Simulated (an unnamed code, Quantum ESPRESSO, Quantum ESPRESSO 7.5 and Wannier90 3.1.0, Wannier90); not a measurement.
# straight chain of alternating Al and P, spacing 2.17 Å: Wannier functions and conductance

Wanted: localised orbitals and the quantum conductance of this wire: straight chain of alternating Al and P, spacing 2.17 Å.

Main program and level: Quantum ESPRESSO 7.5 and Wannier90 3.1.0; plane-wave DFT, PBE, GBRV ultrasoft pseudopotentials (cross-check by the unnamed code with PAW datasets).

### 1. The starting structure

The cell holds 2 atoms: 1 Al and 1 P. Cell: a = 8.000 Å, b = 8.000 Å, c = 4.336 Å, α = 90.0°, β = 90.0°, γ = 90.0°. Vacuum lies along a and b. The structure's axis is c.

### 2. SCF with pw.x

Contents of scf.in:

```
&control
  prefix = 'scf'
  outdir = './out'
  pseudo_dir = './pseudo'
  calculation = 'scf'
  tprnfor = .true.
/
&system
  ibrav = 0
  nat = 2
  ntyp = 2
  ecutwfc = 34
  ecutrho = 170
  occupations = 'smearing'
  smearing = 'mv'
  degauss = 0.005
/
&electrons
  conv_thr = 1e-07
  mixing_beta = 0.4
  electron_maxstep = 120
  mixing_mode = 'local-TF'
/
ATOMIC_SPECIES
  Al  26.9815  al_pbe_v1.uspp.F.UPF
  P   30.9738  p_pbe_v1.5.uspp.F.UPF
CELL_PARAMETERS angstrom
  8.00000000000000 0.00000000000000 0.00000000000000
  0.00000000000000 8.00000000000000 0.00000000000000
  0.00000000000000 0.00000000000000 4.33560000000000
ATOMIC_POSITIONS crystal
  Al  0.000000000000 0.000000000000 0.000000000000
  P   0.000000000000 0.000000000000 0.500000000000
K_POINTS automatic
  1 1 16 0 0 0
```

On the command line:

```
$ OMP_NUM_THREADS=1 mpirun -n 2 pw.x -nk 1 -in scf.in > scf.out
```

The log of the run:

```text
Program PWSCF v.7.5 starts
[citation notice left out]

     Parallel version (MPI & OpenMP), running on       2 processor cores
     Number of MPI processes:                 2
     Threads/MPI process:                     1

     MPI processes distributed on     1 nodes
[...]
Current dimensions of program PWSCF are:
     Max number of different atomic species (ntypx) = 10
     Max number of k-points (npk) =  40000
     Max angular momentum in pseudopotentials (lmaxx) =  4
     Message from routine setup:
     using ibrav=0 with symmetry is DISCOURAGED, use correct ibrav instead

     R & G space division:  proc/nbgrp/npool/nimage =       2
     Subspace diagonalization in iterative solution of the eigenvalue problem:
     a serial algorithm will be used

     Parallelization info
     --------------------
     sticks:   dense  smooth     PW     G-vecs:    dense   smooth      PW
     Min        1546    1234    348                35007    25073    3776
     Max        1547    1235    349                35008    25074    3777
     Sum        3093    2469    697                70015    50147    7553

     Using Slab Decomposition

     bravais-lattice index     =            0
     lattice parameter (alat)  =      15.1178  a.u.
     unit-cell volume          =    1872.5171 (a.u.)^3
     number of atoms/cell      =            2
     number of atomic types    =            2
     number of electrons       =         8.00
     number of Kohn-Sham states=            8
     kinetic-energy cutoff     =      34.0000  Ry
     charge density cutoff     =     170.0000  Ry
     scf convergence threshold =      1.0E-07
     mixing beta               =       0.4000
     number of iterations used =            8  local-TF  mixing
     Exchange-correlation=  SLA  PW   PBX  PBC
                           (   1   4   3   4   0   0   0)

     celldm(1)=  15.117809  celldm(2)=   0.000000  celldm(3)=   0.000000
     celldm(4)=   0.000000  celldm(5)=   0.000000  celldm(6)=   0.000000

     crystal axes: (cart. coord. in units of alat)
               a(1) = (   1.000000   0.000000   0.000000 )
               a(2) = (   0.000000   1.000000   0.000000 )
               a(3) = (   0.000000   0.000000   0.541950 )

     reciprocal axes: (cart. coord. in units 2 pi/alat)
               b(1) = (  1.000000  0.000000  0.000000 )
               b(2) = (  0.000000  1.000000  0.000000 )
               b(3) = (  0.000000  0.000000  1.845189 )

     PseudoPot. # 1 for Al read from file:
     ./pseudo/al_pbe_v1.uspp.F.UPF
     Pseudo is Ultrasoft + core correction, Zval =  3.0
     Generated by new atomic code, or converted to UPF format
     Using radial grid of  893 points,  3 beta functions with:
                l(1) =   0
                l(2) =   1
                l(3) =   2
     Q(r) pseudized with  8 coefficients,  rinner =    0.900   0.900   0.900
                                                       0.900   0.900

     PseudoPot. # 2 for P  read from file:
     ./pseudo/p_pbe_v1.5.uspp.F.UPF
     Pseudo is Ultrasoft + core correction, Zval =  5.0
     Generated by new atomic code, or converted to UPF format
     Using radial grid of  903 points,  6 beta functions with:
                l(1) =   0
                l(2) =   0
                l(3) =   1
                l(4) =   1
                l(5) =   2
                l(6) =   2
     Q(r) pseudized with  8 coefficients,  rinner =    1.300   1.300   1.300
                                                       1.300   1.300

     atomic species   valence    mass     pseudopotential
     Al                3.00    26.98150     Al( 1.00)
     P                 5.00    30.97380     P ( 1.00)

     16 Sym. Ops., with inversion, found

   Cartesian axes

     site n.     atom                  positions (alat units)
         1        Al     tau(   1) = (   0.0000000   0.0000000   0.0000000  )
         2        P      tau(   2) = (   0.0000000   0.0000000   0.2709750  )

     number of k points=     9  Marzari-Vanderbilt smearing, width (Ry)=  0.0050
                       cart. coord. in units 2pi/alat
        k(    1) = (   0.0000000   0.0000000   0.0000000), wk =   0.1250000
        k(    2) = (   0.0000000   0.0000000   0.1153243), wk =   0.2500000
        k(    3) = (   0.0000000   0.0000000   0.2306486), wk =   0.2500000
        k(    4) = (   0.0000000   0.0000000   0.3459729), wk =   0.2500000
        k(    5) = (   0.0000000   0.0000000   0.4612972), wk =   0.2500000
        k(    6) = (   0.0000000   0.0000000   0.5766215), wk =   0.2500000
        k(    7) = (   0.0000000   0.0000000   0.6919458), wk =   0.2500000
        k(    8) = (   0.0000000   0.0000000   0.8072700), wk =   0.2500000
        k(    9) = (   0.0000000   0.0000000  -0.9225943), wk =   0.1250000

     Dense  grid:    70015 G-vectors     FFT dimensions: (  64,  64,  36)

     Smooth grid:    50147 G-vectors     FFT dimensions: (  60,  60,  32)

     Estimated max dynamical RAM per process >     127.98 MB

     Estimated total dynamical RAM >     255.97 MB

     Initial potential from superposition of free atoms

     starting charge       7.9974, renormalised to       8.0000

     negative rho (up, down):  4.118E-06 0.000E+00
     Starting wfcs are    8 randomized atomic wfcs

     total cpu time spent up to now is        0.5 secs

     per-process dynamical memory:    27.7 Mb

     Self-consistent Calculation

     iteration #  1     ecut=    34.00 Ry     beta= 0.40
     Davidson diagonalization with overlap
     ethr =  1.00E-02,  avg # of iterations =  5.4

     total cpu time spent up to now is        1.4 secs

     total energy              =     -22.08560168 Ry
     estimated scf accuracy    <       0.29914792 Ry

     iteration #  2     ecut=    34.00 Ry     beta= 0.40
[...]
total energy              =     -22.04108580 Ry
     estimated scf accuracy    <       0.12307845 Ry

     iteration #  3     ecut=    34.00 Ry     beta= 0.40
[...]
total energy              =     -22.06158760 Ry
     estimated scf accuracy    <       0.00555047 Ry

     iteration #  4     ecut=    34.00 Ry     beta= 0.40
[...]
negative rho (up, down):  1.688E-04 0.000E+00

[...]
total energy              =     -22.06088947 Ry
     estimated scf accuracy    <       0.00305705 Ry

     iteration #  5     ecut=    34.00 Ry     beta= 0.40
[...]
total energy              =     -22.06127727 Ry
     estimated scf accuracy    <       0.00040625 Ry

     iteration #  6     ecut=    34.00 Ry     beta= 0.40
[...]
negative rho (up, down):  7.714E-06 0.000E+00

[...]
total energy              =     -22.06121447 Ry
     estimated scf accuracy    <       0.00095359 Ry

     iteration #  7     ecut=    34.00 Ry     beta= 0.40
[...]
negative rho (up, down):  1.136E-05 0.000E+00

[...]
total energy              =     -22.06132963 Ry
     estimated scf accuracy    <       0.00004277 Ry

     iteration #  8     ecut=    34.00 Ry     beta= 0.40
[...]
negative rho (up, down):  4.084E-05 0.000E+00

[...]
total energy              =     -22.06135864 Ry
     estimated scf accuracy    <       0.00000340 Ry

     iteration #  9     ecut=    34.00 Ry     beta= 0.40
[...]
negative rho (up, down):  2.358E-05 0.000E+00

[...]
total energy              =     -22.06135954 Ry
     estimated scf accuracy    <       0.00000059 Ry

     iteration # 10     ecut=    34.00 Ry     beta= 0.40
[...]
negative rho (up, down):  2.113E-05 0.000E+00

[...]
End of self-consistent calculation

          k = 0.0000 0.0000 0.0000 (  6251 PWs)   bands (ev):

   -13.5259  -6.7933  -4.8296  -4.8296  -3.4494   0.3163   1.7645   1.7646

          k = 0.0000 0.0000 0.1153 (  6231 PWs)   bands (ev):

   -13.5060  -6.9569  -4.8053  -4.8053  -3.2451   0.3509   1.4857   1.4857

          k = 0.0000 0.0000 0.2306 (  6227 PWs)   bands (ev):

   -13.4474  -7.3552  -4.7331  -4.7331  -2.7260   0.4557   0.9025   0.9025

          k = 0.0000 0.0000 0.3460 (  6279 PWs)   bands (ev):

   -13.3542  -7.8454  -4.6153  -4.6153  -2.0406   0.2624   0.2624   0.6336

          k = 0.0000 0.0000 0.4613 (  6259 PWs)   bands (ev):

   -13.2340  -8.3389  -4.4568  -4.4568  -1.2893  -0.3520  -0.3519   0.8901

          k = 0.0000 0.0000 0.5766 (  6267 PWs)   bands (ev):

   -13.0997  -8.7846  -4.2675  -4.2675  -0.9060  -0.9060  -0.5464   1.2310

[...]
the Fermi energy is    -3.5907 ev

     WARNING: integrated charge=     8.00005373, expected=     8.00000000

!    total energy              =     -22.06135909 Ry
     estimated scf accuracy    <       0.00000005 Ry
     smearing contrib. (-TS)   =       0.00000020 Ry
     internal energy E=F+TS    =     -22.06135929 Ry

     The total energy is F=E-TS. E is the sum of the following terms:
     one-electron contribution =     -21.14320133 Ry
     hartree contribution      =      11.60215279 Ry
     xc contribution           =      -9.95728295 Ry
     ewald contribution        =      -2.56302780 Ry

     convergence has been achieved in  10 iterations

     negative rho (up, down):  2.113E-05 0.000E+00

     Forces acting on atoms (cartesian axes, Ry/au):

     atom    1 type  1   force =     0.00000000    0.00000000    0.00000000
     atom    2 type  2   force =     0.00000000    0.00000000    0.00000000

     Total force =     0.000000     Total SCF correction =     0.000000

[...]
=------------------------------------------------------------------------------=
   JOB DONE.
=------------------------------------------------------------------------------=
```

Run time: 8.6 s. Hardware: 2 MPI ranks of Arm Neoverse V1, shared host; peak memory 0.21 GiB.

Read from the output:

| Property | Result |
| --- | --- |
| free energy | -300.1601 eV |
| Fermi energy | -3.591 eV |

The program's own clock; routines nest. Time by routine:

| routine | wall time (s) | calls |
| --- | --- | --- |
| PWSCF | 8.02 | 1 |
| electrons | 7.26 | 1 |
| c_bands | 2.75 | 10 |
| cegterg | 2.58 | 90 |
| h_psi | 2.29 | 339 |
| fftw | 2.26 | 4532 |
| vloc_psi | 2.09 | 339 |
| sum_band | 1.94 | 10 |
| newd | 1.4 | 11 |
| mix_rho | 1.07 | 10 |
| ffts | 0.6 | 876 |
| init_run | 0.44 | 1 |
| v_of_rho | 0.25 | 11 |
| forces | 0.19 | 1 |

The run needed 10 iterations to bring the estimated error under 1e-07 Ry.

### 3. Full uniform mesh without symmetry

Wannier90 needs the states on a whole uniform mesh, listed point by point, without symmetry.

nscf.in, as its differences from the input of step 2:

```diff
@@ -1,7 +1,6 @@
 &control
-  prefix = 'scf'
+  prefix = 'nscf'
   outdir = './out'
   pseudo_dir = './pseudo'
-  calculation = 'scf'
-  tprnfor = .true.
+  calculation = 'nscf'
 /
@@ -16,5 +15,8 @@
   degauss = 0.005
+  nosym = .true.
+  noinv = .true.
+  nbnd = 18
 /
 &electrons
-  conv_thr = 1e-07
+  conv_thr = 1e-09
   mixing_beta = 0.4
@@ -22,2 +24,3 @@
   mixing_mode = 'local-TF'
+  diago_full_acc = .true.
 /
@@ -33,3 +36,11 @@
   P   0.000000000000 0.000000000000 0.500000000000
-K_POINTS automatic
-  1 1 16 0 0 0
+K_POINTS crystal
+8
+  0.0000000000 0.0000000000 0.0000000000 0.125
+  0.0000000000 0.0000000000 0.1250000000 0.125
+  0.0000000000 0.0000000000 0.2500000000 0.125
+  0.0000000000 0.0000000000 0.3750000000 0.125
+  0.0000000000 0.0000000000 0.5000000000 0.125
+  0.0000000000 0.0000000000 0.6250000000 0.125
+  0.0000000000 0.0000000000 0.7500000000 0.125
+  0.0000000000 0.0000000000 0.8750000000 0.125
```

On the command line:

```
$ cp -r out/scf.save out/nscf.save
$ cp out/scf.xml out/nscf.xml
$ OMP_NUM_THREADS=1 mpirun -n 2 pw.x -nk 1 -in nscf.in > nscf.out
```

The log of the run:

```text
[banner, memory and clock lines left out]
Program PWSCF v.7.5 starts
[citation notice left out]

[...]
bravais-lattice index     =            0
     lattice parameter (alat)  =      15.1178  a.u.
     unit-cell volume          =    1872.5171 (a.u.)^3
     number of atoms/cell      =            2
     number of atomic types    =            2
     number of electrons       =         8.00
     number of Kohn-Sham states=           18
     kinetic-energy cutoff     =      34.0000  Ry
     charge density cutoff     =     170.0000  Ry
     Exchange-correlation=  SLA  PW   PBX  PBC
                           (   1   4   3   4   0   0   0)

[...]
PseudoPot. # 1 for Al read from file:
     ./pseudo/al_pbe_v1.uspp.F.UPF
     Pseudo is Ultrasoft + core correction, Zval =  3.0
     Generated by new atomic code, or converted to UPF format
     Using radial grid of  893 points,  3 beta functions with:
                l(1) =   0
                l(2) =   1
                l(3) =   2
     Q(r) pseudized with  8 coefficients,  rinner =    0.900   0.900   0.900
                                                       0.900   0.900

     PseudoPot. # 2 for P  read from file:
     ./pseudo/p_pbe_v1.5.uspp.F.UPF
     Pseudo is Ultrasoft + core correction, Zval =  5.0
     Generated by new atomic code, or converted to UPF format
     Using radial grid of  903 points,  6 beta functions with:
                l(1) =   0
                l(2) =   0
                l(3) =   1
                l(4) =   1
                l(5) =   2
                l(6) =   2
     Q(r) pseudized with  8 coefficients,  rinner =    1.300   1.300   1.300
                                                       1.300   1.300

     atomic species   valence    mass     pseudopotential
     Al                3.00    26.98150     Al( 1.00)
     P                 5.00    30.97380     P ( 1.00)

     No symmetry found

[...]
number of k points=     8  Marzari-Vanderbilt smearing, width (Ry)=  0.0050
[...]
Dense  grid:    70015 G-vectors     FFT dimensions: (  64,  64,  36)

     Smooth grid:    50147 G-vectors     FFT dimensions: (  60,  60,  32)

     The potential is recalculated from file :
     ./out/nscf.save/charge-density

     negative rho (up, down):  2.113E-05 0.000E+00
     Starting wfcs are    8 randomized atomic wfcs +   10 random wfcs

     Band Structure Calculation
     Davidson diagonalization with overlap
     c_bands:  1 eigenvalues not converged
     c_bands:  2 eigenvalues not converged
     c_bands:  2 eigenvalues not converged

     ethr =  1.25E-11,  avg # of iterations =103.1

     End of band structure calculation

          k = 0.0000 0.0000 0.0000 (  6251 PWs)   bands (ev):

   -13.5263  -6.7933  -4.8297  -4.8297  -3.4491   0.3167   1.5757   1.7646
     1.7646   2.4747   3.4109   3.4109   3.5334   3.5792   3.5792   5.6061
     5.8290   5.8290

          k = 0.0000 0.0000 0.2306 (  6227 PWs)   bands (ev):

   -13.4478  -7.3551  -4.7333  -4.7333  -2.7257   0.4562   0.9026   0.9026
     1.7000   2.5983   3.2972   3.2972   3.6432   4.8157   4.8157   5.7281
     6.0439   6.0439

[...]
the Fermi energy is    -3.5908 ev
     (compare with:    -3.5907 eV, computed in scf)

[...]
```

Wall time 17 s (2 MPI ranks); peak memory 0.14 GiB.

The program's own clock; routines nest. Time by routine:

| routine | wall time (s) | calls |
| --- | --- | --- |
| PWSCF | 16.12 | 1 |
| electrons | 15.68 | 1 |
| c_bands | 15.68 | 1 |
| cegterg | 15.46 | 44 |
| h_psi | 11.56 | 877 |
| vloc_psi | 10.64 | 877 |
| fftw | 9.76 | 19212 |
| h_psi:calbec | 0.46 | 877 |
| calbec | 0.46 | 877 |
| add_vuspsi | 0.42 | 877 |
| s_psi | 0.41 | 877 |
| cdiaghg | 0.32 | 833 |
| init_run | 0.31 | 1 |
| newd | 0.14 | 1 |

[end of part 1 of 5]

[Logs are printed without paths, hosts, clocks, repeated set-up lines and the standing remarks that a program may print on its own settings, such as how far it seeks lower states.]

[Hosts, paths, dates, database ids (printed as entryN), source tags and the programs' standing remarks are cut or masked in the printed files.]

[Maps of the electrostatic potential energy from the unnamed code leave out the sawtooth potential of an applied field or a dipole correction, so their vacuum need not be flat; planar profiles and work functions include it.]
